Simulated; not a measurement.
# Converging the field response of a BaCeO3 (001), CeO2 faces film, part 2 of 3

Aim: a convergence study of the equivalent conductor thickness of a BaCeO3 (001), CeO2 faces film, with the cost of each setting.

Plane-wave DFT, PBE, built-in PAW (the session's first sound run).

So far, equivalent conductor thickness p/(ε₀AE) (Å): step 2 (run, setting first choice) 9.34; step 4 (run, box 26.9 Å (run 2)) 9.34; step 5 (run, box 26.9 Å (run 3)) 9.34; step 6 (single point, box 26.9 Å) 9.75; step 7 (single point, box 26.9 Å (run 2)) 9.33.

### Step 8. Single point, box 26.9 Å (run 3)

Contents of input.yaml:

```yaml
crystal:
  lattice:
    - [4.44, 0.0, 0.0]
    - [0.0, 4.44, 0.0]
    - [0.0, 0.0, 26.88]
  atoms:
    - { symbol: Ce, position: [0.5, 0.5, 0.3348214286] }
    - { symbol: O, position: [0.0, 0.5, 0.3348214286] }
    - { symbol: O, position: [0.5, 0.0, 0.3348214286] }
    - { symbol: Ba, position: [0.0, 0.0, 0.4174107143] }
    - { symbol: O, position: [0.5, 0.5, 0.4174107143] }
    - { symbol: Ce, position: [0.5, 0.5, 0.5] }
    - { symbol: O, position: [0.0, 0.5, 0.5] }
    - { symbol: O, position: [0.5, 0.0, 0.5] }
    - { symbol: Ba, position: [0.0, 0.0, 0.5825892857] }
    - { symbol: O, position: [0.5, 0.5, 0.5825892857] }
    - { symbol: Ce, position: [0.5, 0.5, 0.6651785714] }
    - { symbol: O, position: [0.0, 0.5, 0.6651785714] }
    - { symbol: O, position: [0.5, 0.0, 0.6651785714] }
kpoints:
  mp_grid: { grid: [3, 3, 1] }
hamiltonian:
  xc: pbe
scf:
  occupations: { method: fixed }
  convergence: { dr2_threshold: 1.0e-10 }
efield:
  axis: 3
  dipole_correction: true
  ramp_position: 0.97
  ramp_width: 0.06
  amplitude: 0.1
output:
  write_potential: true
  write_density: true
  volumetric_format: npy
```

Started as:

```bash
> dft run input.yaml --threads 4 --pin off --max-ram 6144MiB --backend cpu --events-out ev --progress --plain --runs-dir out
```

Numbers of over 12 decimals in the logs are rounded to 6 here.

The program printed:

```text
[...]
Crystal: 13 atoms, lattice volume = 529.902 Å³
Basis set: ecut = 420 eV, 10433 PW (Γ)
Bands: 65, of which v1, the nominal top of the filled ones, is band 52 counted from 1 (51 counted from 0)
Symmetry: 8 space group operations
k-points: 3 of 9
[...]
Work function:   not extracted (applied field tilts the vacuum); planar V_es + V_field profile in the machine report
[...]
--- Band table (eV) ---
  k-point 0: bands = [... 48 lower, 0.9249, 0.9249, 1.0596, 1.0596, 2.9575, 3.1144, 3.2094, 3.2384, ... 9 higher]
  k-point 1: bands = [... 48 lower, 0.3690, 0.7713, 0.8258, 0.9431, 2.9541, 3.0466, 3.0773, 3.1118, ... 9 higher]
  k-point 2: bands = [... 48 lower, 0.3124, 0.3747, 0.7271, 0.8933, 2.9438, 3.0092, 3.0585, 3.0990, ... 9 higher]
[key lines of the parts left out:]
SCF converged after 23 iterations
Free energy (F): -36185.323369 eV
Fermi energy:    1.059616 eV
Dipole field:    D = 0.034736 V/Å  (p = 0.101721 e·Å, saw-weighted, corrected)
```

It took 5.1 s on 4 threads of Intel Xeon Platinum 8488C (Sapphire Rapids), shared host; peak memory 0.91 GiB.

The dipole corresponds to a conductor 9.337 Å thick, -0.06 % from the first choice, at 0.36 times its CPU time.

### Step 9. Single point, box 26.9 Å (run 4)

input.yaml: that of step 8 with these lines changed.

```diff
@@ -20,3 +20,3 @@
 kpoints:
-  mp_grid: { grid: [3, 3, 1] }
+  mp_grid: { grid: [12, 12, 1] }
 hamiltonian:
```

The program printed:

```text
[...]
Crystal: 13 atoms, lattice volume = 529.902 Å³
Basis set: ecut = 420 eV, 10433 PW (Γ)
Bands: 65, of which v1, the nominal top of the filled ones, is band 52 counted from 1 (51 counted from 0)
Symmetry: 8 space group operations
k-points: 28 of 144
[...]
k-point 0: bands = [... 48 lower, 0.9249, 0.9249, 1.0589, 1.0589, 2.9337, 3.0901, 3.1869, 3.2152, ... 9 higher]
  k-point 1: bands = [... 48 lower, 0.8453, 0.9128, 0.9314, 1.0452, 2.9336, 3.0901, 3.1676, 3.1956, ... 9 higher]
  k-point 2: bands = [... 48 lower, 0.5880, 0.8219, 0.8834, 1.0114, 2.9331, 3.0899, 3.1219, 3.1484, ... 9 higher]
  k-point 27: bands = [... 48 lower, 0.4867, 0.5799, 1.0389, 1.2058, 2.9141, 2.9828, 3.0001, 3.0001, ... 9 higher]
[key lines of the parts left out:]
SCF converged after 24 iterations
Free energy (F): -36185.261737 eV
Fermi energy:    1.205797 eV
Dipole field:    D = 0.034757 V/Å  (p = 0.101782 e·Å, saw-weighted, corrected)
```

The job ended after 42 s (4 threads; peak memory 1.7 GiB; 2.7 min of CPU time).

The dipole corresponds to a conductor 9.343 Å thick, -0.00 % from the first choice, at 3.1 times its CPU time.

### Step 10. Run, box 18.9 Å

The cell differs from the one that the last finished run ended in (c 26.880 → 18.880 Å).

input.yaml, the sections that differ from step 9:

```yaml
crystal:
  lattice:
    - [4.44, 0.0, 0.0]
    - [0.0, 4.44, 0.0]
    - [0.0, 0.0, 18.88]
  atoms:
    - { symbol: Ce, position: [0.5, 0.5, 0.2648305085] }
    - { symbol: O, position: [0.0, 0.5, 0.2648305085] }
    - { symbol: O, position: [0.5, 0.0, 0.2648305085] }
    - { symbol: Ba, position: [0.0, 0.0, 0.3824152542] }
    - { symbol: O, position: [0.5, 0.5, 0.3824152542] }
    - { symbol: Ce, position: [0.5, 0.5, 0.5] }
    - { symbol: O, position: [0.0, 0.5, 0.5] }
    - { symbol: O, position: [0.5, 0.0, 0.5] }
    - { symbol: Ba, position: [0.0, 0.0, 0.6175847458] }
    - { symbol: O, position: [0.5, 0.5, 0.6175847458] }
    - { symbol: Ce, position: [0.5, 0.5, 0.7351694915] }
    - { symbol: O, position: [0.0, 0.5, 0.7351694915] }
    - { symbol: O, position: [0.5, 0.0, 0.7351694915] }
kpoints:
  mp_grid: { grid: [6, 6, 1] }
# hamiltonian, scf, efield, output: as in step 9
```

The program printed:

```text
[...]
Crystal: 13 atoms, lattice volume = 372.193 Å³
Basis set: ecut = 420 eV, 7351 PW (Γ)
Bands: 65, of which v1, the nominal top of the filled ones, is band 52 counted from 1 (51 counted from 0)
Symmetry: 8 space group operations
k-points: 10 of 36
[...]
k-point 0: bands = [... 48 lower, 3.3238, 3.3238, 3.4576, 3.4576, 5.3323, 5.4887, 5.5857, 5.6137, ... 9 higher]
  k-point 1: bands = [... 48 lower, 2.9869, 3.2208, 3.2824, 3.4103, 5.3316, 5.4885, 5.5205, 5.5470, ... 9 higher]
  k-point 2: bands = [... 48 lower, 2.7672, 3.1687, 3.2241, 3.3401, 5.3288, 5.4205, 5.4514, 5.4860, ... 9 higher]
  k-point 9: bands = [... 48 lower, 2.8856, 2.9788, 3.4375, 3.6045, 5.3127, 5.3813, 5.3987, 5.3987, ... 9 higher]
[key lines of the parts left out:]
SCF converged after 23 iterations
Free energy (F): -36185.262383 eV
Fermi energy:    3.604502 eV
Dipole field:    D = 0.049454 V/Å  (p = 0.101721 e·Å, saw-weighted, corrected)
```

Run time: 10 s. Hardware: 4 threads; peak memory 1 GiB; 39 s of CPU time.

The dipole corresponds to a conductor 9.337 Å thick, -0.06 % from the first choice, at 0.75 times its CPU time.

### Step 11. Single point, box 22.9 Å

The cell differs from the one that the last finished run ended in (c 18.880 → 22.880 Å).

input.yaml, the sections that differ from step 10:

```yaml
crystal:
  lattice:
    - [4.44, 0.0, 0.0]
    - [0.0, 4.44, 0.0]
    - [0.0, 0.0, 22.88]
  atoms:
    - { symbol: Ce, position: [0.5, 0.5, 0.3059440559] }
    - { symbol: O, position: [0.0, 0.5, 0.3059440559] }
    - { symbol: O, position: [0.5, 0.0, 0.3059440559] }
    - { symbol: Ba, position: [0.0, 0.0, 0.402972028] }
    - { symbol: O, position: [0.5, 0.5, 0.402972028] }
    - { symbol: Ce, position: [0.5, 0.5, 0.5] }
    - { symbol: O, position: [0.0, 0.5, 0.5] }
    - { symbol: O, position: [0.5, 0.0, 0.5] }
    - { symbol: Ba, position: [0.0, 0.0, 0.597027972] }
    - { symbol: O, position: [0.5, 0.5, 0.597027972] }
    - { symbol: Ce, position: [0.5, 0.5, 0.6940559441] }
    - { symbol: O, position: [0.0, 0.5, 0.6940559441] }
    - { symbol: O, position: [0.5, 0.0, 0.6940559441] }
# kpoints, hamiltonian, scf, efield, output: as in step 10
```

The program printed:

```text
[...]
Crystal: 13 atoms, lattice volume = 451.047 Å³
Basis set: ecut = 420 eV, 8869 PW (Γ)
Bands: 65, of which v1, the nominal top of the filled ones, is band 52 counted from 1 (51 counted from 0)
Symmetry: 8 space group operations
k-points: 10 of 36
[...]
k-point 0: bands = [... 48 lower, 1.9146, 1.9146, 2.0486, 2.0486, 3.9232, 4.0796, 4.1765, 4.2047, ... 9 higher]
  k-point 1: bands = [... 48 lower, 1.5778, 1.8117, 1.8732, 2.0012, 3.9226, 4.0794, 4.1114, 4.1380, ... 9 higher]
  k-point 2: bands = [... 48 lower, 1.3580, 1.7597, 1.8150, 1.9310, 3.9198, 4.0115, 4.0424, 4.0770, ... 9 higher]
  k-point 9: bands = [... 48 lower, 1.4764, 1.5698, 2.0286, 2.1955, 3.9037, 3.9723, 3.9897, 3.9897, ... 9 higher]
[key lines of the parts left out:]
SCF converged after 23 iterations
Free energy (F): -36185.261498 eV
Fermi energy:    2.195547 eV
Dipole field:    D = 0.040834 V/Å  (p = 0.101785 e·Å, saw-weighted, corrected)
```

It took 12 s on 4 threads; peak memory 1.2 GiB; 46 s of CPU time.

The dipole corresponds to a conductor 9.343 Å thick, +0.00 % from the first choice, at 0.89 times its CPU time.

### Step 12. Run, box 34.9 Å

The cell differs from the one that the last finished run ended in (c 22.880 → 34.880 Å).

input.yaml, the sections that differ from step 11:

```yaml
crystal:
  lattice:
    - [4.44, 0.0, 0.0]
    - [0.0, 4.44, 0.0]
    - [0.0, 0.0, 34.88]
  atoms:
    - { symbol: Ce, position: [0.5, 0.5, 0.372706422] }
    - { symbol: O, position: [0.0, 0.5, 0.372706422] }
    - { symbol: O, position: [0.5, 0.0, 0.372706422] }
    - { symbol: Ba, position: [0.0, 0.0, 0.436353211] }
    - { symbol: O, position: [0.5, 0.5, 0.436353211] }
    - { symbol: Ce, position: [0.5, 0.5, 0.5] }
    - { symbol: O, position: [0.0, 0.5, 0.5] }
    - { symbol: O, position: [0.5, 0.0, 0.5] }
    - { symbol: Ba, position: [0.0, 0.0, 0.563646789] }
    - { symbol: O, position: [0.5, 0.5, 0.563646789] }
    - { symbol: Ce, position: [0.5, 0.5, 0.627293578] }
    - { symbol: O, position: [0.0, 0.5, 0.627293578] }
    - { symbol: O, position: [0.5, 0.0, 0.627293578] }
# kpoints, hamiltonian, scf, efield, output: as in step 11
```

The program printed:

```text
[...]
Crystal: 13 atoms, lattice volume = 687.610 Å³
Basis set: ecut = 420 eV, 13573 PW (Γ)
Bands: 65, of which v1, the nominal top of the filled ones, is band 52 counted from 1 (51 counted from 0)
Symmetry: 8 space group operations
k-points: 10 of 36
[...]
k-point 0: bands = [... 48 lower, -0.3735, -0.3735, -0.2396, -0.2396, 1.6350, 1.7914, 1.8881, 1.9165, ... 9 higher]
  k-point 1: bands = [... 48 lower, -0.7105, -0.4765, -0.4149, -0.2871, 1.6344, 1.7912, 1.8231, 1.8497, ... 9 higher]
  k-point 2: bands = [... 48 lower, -0.9301, -0.5285, -0.4732, -0.3572, 1.6316, 1.7233, 1.7542, 1.7887, ... 9 higher]
  k-point 9: bands = [... 48 lower, -0.8117, -0.7183, -0.2596, -0.0926, 1.6154, 1.6841, 1.7014, 1.7014, ... 9 higher]
[key lines of the parts left out:]
SCF converged after 23 iterations
Free energy (F): -36185.262242 eV
Fermi energy:    -0.092648 eV
Dipole field:    D = 0.026784 V/Å  (p = 0.101780 e·Å, saw-weighted, corrected)
```

Run time: 17 s. Hardware: 4 threads; peak memory 1.5 GiB; 64 s of CPU time.

The dipole corresponds to a conductor 9.342 Å thick, -0.00 % from the first choice, at 1.2 times its CPU time.

### Step 13. Run, box 26.9 Å (run 4)

Contents of input.yaml:

```yaml
crystal:
  lattice:
    - [4.44, 0.0, 0.0]
    - [0.0, 4.44, 0.0]
    - [0.0, 0.0, 26.88]
  atoms:
    - { symbol: Ce, position: [0.5, 0.5, 0.3348214286] }
    - { symbol: O, position: [0.0, 0.5, 0.3348214286] }
    - { symbol: O, position: [0.5, 0.0, 0.3348214286] }
    - { symbol: Ba, position: [0.0, 0.0, 0.4174107143] }
    - { symbol: O, position: [0.5, 0.5, 0.4174107143] }
    - { symbol: Ce, position: [0.5, 0.5, 0.5] }
    - { symbol: O, position: [0.0, 0.5, 0.5] }
    - { symbol: O, position: [0.5, 0.0, 0.5] }
    - { symbol: Ba, position: [0.0, 0.0, 0.5825892857] }
    - { symbol: O, position: [0.5, 0.5, 0.5825892857] }
    - { symbol: Ce, position: [0.5, 0.5, 0.6651785714] }
    - { symbol: O, position: [0.0, 0.5, 0.6651785714] }
    - { symbol: O, position: [0.5, 0.0, 0.6651785714] }
kpoints:
  mp_grid: { grid: [6, 6, 1] }
hamiltonian:
  xc: pbe
scf:
  occupations: { method: fixed }
  convergence: { dr2_threshold: 1.0e-10 }
efield:
  axis: 3
  dipole_correction: true
  ramp_position: 0.97
  ramp_width: 0.06
  amplitude: 0.005
output:
  write_potential: true
  write_density: true
  volumetric_format: npy
```

The program printed:

```text
[...]
Crystal: 13 atoms, lattice volume = 529.902 Å³
Basis set: ecut = 420 eV, 10433 PW (Γ)
Bands: 65, of which v1, the nominal top of the filled ones, is band 52 counted from 1 (51 counted from 0)
Symmetry: 8 space group operations
k-points: 10 of 36
[...]
k-point 0: bands = [... 48 lower, 0.9660, 0.9660, 0.9994, 0.9994, 3.0083, 3.0161, 3.2741, 3.2831, ... 9 higher]
  k-point 1: bands = [... 48 lower, 0.5161, 0.8477, 0.9210, 0.9494, 3.0078, 3.0157, 3.2033, 3.2118, ... 9 higher]
  k-point 2: bands = [... 48 lower, 0.3578, 0.8101, 0.8553, 0.8726, 3.0051, 3.0131, 3.0996, 3.1077, ... 9 higher]
  k-point 9: bands = [... 48 lower, 0.4801, 0.5805, 1.1187, 1.1270, 2.9891, 2.9972, 3.0478, 3.0624, ... 9 higher]
[key lines of the parts left out:]
SCF converged after 22 iterations
Free energy (F): -36185.256579 eV
Fermi energy:    1.127043 eV
Dipole field:    D = 0.001738 V/Å  (p = 0.005089 e·Å, saw-weighted, corrected)
```

The job ended after 12 s (4 threads; peak memory 1.3 GiB).

The dipole corresponds to a conductor 9.343 Å thick, +0.00 % from the first choice, at 0.91 times its CPU time.

### Step 14. Single point, box 26.9 Å (run 5)

input.yaml: that of step 13 with these lines changed.

```diff
@@ -31,3 +31,3 @@
   ramp_width: 0.06
-  amplitude: 0.005
+  amplitude: 0.03
 output:
```

The program printed:

```text
[...]
Crystal: 13 atoms, lattice volume = 529.902 Å³
Basis set: ecut = 420 eV, 10433 PW (Γ)
Bands: 65, of which v1, the nominal top of the filled ones, is band 52 counted from 1 (51 counted from 0)
Symmetry: 8 space group operations
k-points: 10 of 36
[...]
k-point 0: bands = [... 48 lower, 0.9569, 0.9569, 1.0098, 1.0098, 2.9887, 3.0356, 3.2514, 3.2695, ... 9 higher]
  k-point 1: bands = [... 48 lower, 0.5348, 0.8458, 0.9113, 0.9609, 2.9882, 3.0352, 3.1821, 3.2031, ... 9 higher]
  k-point 2: bands = [... 48 lower, 0.3587, 0.8072, 0.8430, 0.8876, 2.9855, 3.0326, 3.0792, 3.1079, ... 9 higher]
  k-point 9: bands = [... 48 lower, 0.4807, 0.5805, 1.0978, 1.1479, 2.9695, 3.0167, 3.0347, 3.0506, ... 9 higher]
[key lines of the parts left out:]
SCF converged after 22 iterations
Free energy (F): -36185.257024 eV
Fermi energy:    1.147862 eV
Dipole field:    D = 0.010426 V/Å  (p = 0.030532 e·Å, saw-weighted, corrected)
```

Wall time 12 s (4 threads); peak memory 1.3 GiB.

The dipole corresponds to a conductor 9.342 Å thick, -0.01 % from the first choice, at 0.90 times its CPU time.

### Step 15. Run, box 26.9 Å (run 5)

input.yaml: that of step 14 with these lines changed.

```diff
@@ -31,3 +31,3 @@
   ramp_width: 0.06
-  amplitude: 0.03
+  amplitude: 0.3
 output:
```

The program printed:

```text
[...]
Crystal: 13 atoms, lattice volume = 529.902 Å³
Basis set: ecut = 420 eV, 10433 PW (Γ)
Bands: 65, of which v1, the nominal top of the filled ones, is band 52 counted from 1 (51 counted from 0)
Symmetry: 8 space group operations
k-points: 10 of 36
[...]
k-point 0: bands = [... 48 lower, 0.9006, 0.9006, 1.2125, 1.2125, 2.7735, 2.9894, 3.0560, 3.0560, ... 9 higher]
  k-point 1: bands = [... 48 lower, 0.6714, 0.7412, 0.8676, 1.1663, 2.7727, 2.9413, 2.9885, 3.0404, ... 9 higher]
  k-point 2: bands = [... 48 lower, 0.4369, 0.6082, 0.8181, 1.0986, 2.7696, 2.8540, 2.8924, 2.9546, ... 9 higher]
  k-point 9: bands = [... 48 lower, 0.5335, 0.5753, 0.8684, 1.3687, 2.7530, 2.8244, 2.8441, 2.8441, ... 9 higher]
[key lines of the parts left out:]
SCF converged after 25 iterations
Free energy (F): -36185.302380 eV
Fermi energy:    1.368659 eV
Dipole field:    D = 0.104327 V/Å  (p = 0.305514 e·Å, saw-weighted, corrected)
```

Wall time 14 s (4 threads); peak memory 1.3 GiB; 54 s of CPU time.

The dipole corresponds to a conductor 9.348 Å thick, +0.05 % from the first choice, at 1.0 times its CPU time.

### Step 16. Single point, box 26.9 Å (run 6)

input.yaml: that of step 15 with these lines changed.

```diff
@@ -25,3 +25,3 @@
   occupations: { method: fixed }
-  convergence: { dr2_threshold: 1.0e-10 }
+  convergence: { dr2_threshold: 0.0001 }
 efield:
@@ -31,3 +31,3 @@
   ramp_width: 0.06
-  amplitude: 0.3
+  amplitude: 0.1
 output:
```

The program printed:

```text
[...]
Crystal: 13 atoms, lattice volume = 529.902 Å³
Basis set: ecut = 420 eV, 10433 PW (Γ)
Bands: 65, of which v1, the nominal top of the filled ones, is band 52 counted from 1 (51 counted from 0)
Symmetry: 8 space group operations
k-points: 10 of 36
[...]
k-point 0: bands = [... 48 lower, 0.9241, 0.9241, 1.0592, 1.0592, 2.9339, 3.0928, 3.1872, 3.2153, ... 9 higher]
  k-point 1: bands = [... 48 lower, 0.5880, 0.8214, 0.8825, 1.0118, 2.9333, 3.0927, 3.1221, 3.1486, ... 9 higher]
  k-point 2: bands = [... 48 lower, 0.3675, 0.7697, 0.8239, 0.9419, 2.9305, 3.0223, 3.0531, 3.0902, ... 9 higher]
  k-point 9: bands = [... 48 lower, 0.4859, 0.5786, 1.0385, 1.2054, 2.9143, 2.9831, 3.0003, 3.0003, ... 9 higher]
[key lines of the parts left out:]
SCF converged after 16 iterations
Free energy (F): -36185.261631 eV
Fermi energy:    1.205363 eV
Dipole field:    D = 0.034945 V/Å  (p = 0.102334 e·Å, saw-weighted, corrected)
```

Run time: 13 s. Hardware: 4 threads; peak memory 1.3 GiB; 50 s of CPU time.

The dipole corresponds to a conductor 9.393 Å thick, +0.54 % from the first choice, at 0.96 times its CPU time.

### Step 17. Run, box 26.9 Å (run 6)

input.yaml: that of step 16 with these lines changed.

```diff
@@ -25,3 +25,3 @@
   occupations: { method: fixed }
-  convergence: { dr2_threshold: 0.0001 }
+  convergence: { dr2_threshold: 1.0e-06 }
 efield:
```

The program printed:

```text
[...]
Crystal: 13 atoms, lattice volume = 529.902 Å³
Basis set: ecut = 420 eV, 10433 PW (Γ)
Bands: 65, of which v1, the nominal top of the filled ones, is band 52 counted from 1 (51 counted from 0)
Symmetry: 8 space group operations
k-points: 10 of 36
[...]
k-point 0: bands = [... 48 lower, 0.9249, 0.9249, 1.0589, 1.0589, 2.9334, 3.0899, 3.1867, 3.2149, ... 9 higher]
  k-point 1: bands = [... 48 lower, 0.5881, 0.8219, 0.8834, 1.0114, 2.9328, 3.0897, 3.1216, 3.1481, ... 9 higher]
  k-point 2: bands = [... 48 lower, 0.3683, 0.7700, 0.8252, 0.9414, 2.9300, 3.0217, 3.0526, 3.0872, ... 9 higher]
  k-point 9: bands = [... 48 lower, 0.4867, 0.5800, 1.0389, 1.2059, 2.9138, 2.9825, 2.9998, 2.9998, ... 9 higher]
[key lines of the parts left out:]
SCF converged after 18 iterations
Free energy (F): -36185.261655 eV
Fermi energy:    1.205866 eV
Dipole field:    D = 0.034765 V/Å  (p = 0.101806 e·Å, saw-weighted, corrected)
```

Run time: 13 s. Hardware: 4 threads; peak memory 1.3 GiB.

The dipole corresponds to a conductor 9.345 Å thick, +0.02 % from the first choice, at 0.93 times its CPU time.

### Step 18. Single point, box 26.9 Å (run 7)

input.yaml: that of step 17 with these lines changed.

```diff
@@ -25,3 +25,3 @@
   occupations: { method: fixed }
-  convergence: { dr2_threshold: 1.0e-06 }
+  convergence: { dr2_threshold: 1.0e-08 }
 efield:
```

The program printed:

```text
[...]
Crystal: 13 atoms, lattice volume = 529.902 Å³
Basis set: ecut = 420 eV, 10433 PW (Γ)
Bands: 65, of which v1, the nominal top of the filled ones, is band 52 counted from 1 (51 counted from 0)
Symmetry: 8 space group operations
k-points: 10 of 36
[...]
k-point 0: bands = [... 48 lower, 0.9249, 0.9249, 1.0589, 1.0589, 2.9335, 3.0899, 3.1868, 3.2150, ... 9 higher]
  k-point 1: bands = [... 48 lower, 0.5881, 0.8219, 0.8834, 1.0114, 2.9329, 3.0897, 3.1217, 3.1483, ... 9 higher]
  k-point 2: bands = [... 48 lower, 0.3683, 0.7700, 0.8252, 0.9414, 2.9301, 3.0218, 3.0527, 3.0872, ... 9 higher]
  k-point 9: bands = [... 48 lower, 0.4867, 0.5800, 1.0389, 1.2059, 2.9139, 2.9826, 2.9999, 2.9999, ... 9 higher]
[key lines of the parts left out:]
SCF converged after 20 iterations
Free energy (F): -36185.261655 eV
Fermi energy:    1.205873 eV
Dipole field:    D = 0.034758 V/Å  (p = 0.101785 e·Å, saw-weighted, corrected)
```

The job ended after 13 s (4 threads; peak memory 1.3 GiB).

The dipole corresponds to a conductor 9.343 Å thick, +0.00 % from the first choice, at 0.97 times its CPU time.

[end of part 2 of 3]

[Logs are printed without paths, hosts, clocks, repeated set-up lines and the standing remarks that a program may print on its own settings, such as how far it seeks lower states.]

[Hosts, paths, dates, database ids (printed as entryN), source tags and the programs' standing remarks are cut or masked in the printed files.]

[Maps of the electrostatic potential energy from the program leave out the sawtooth potential of an applied field or a dipole correction, so their vacuum need not be flat; planar profiles and work functions include it.]
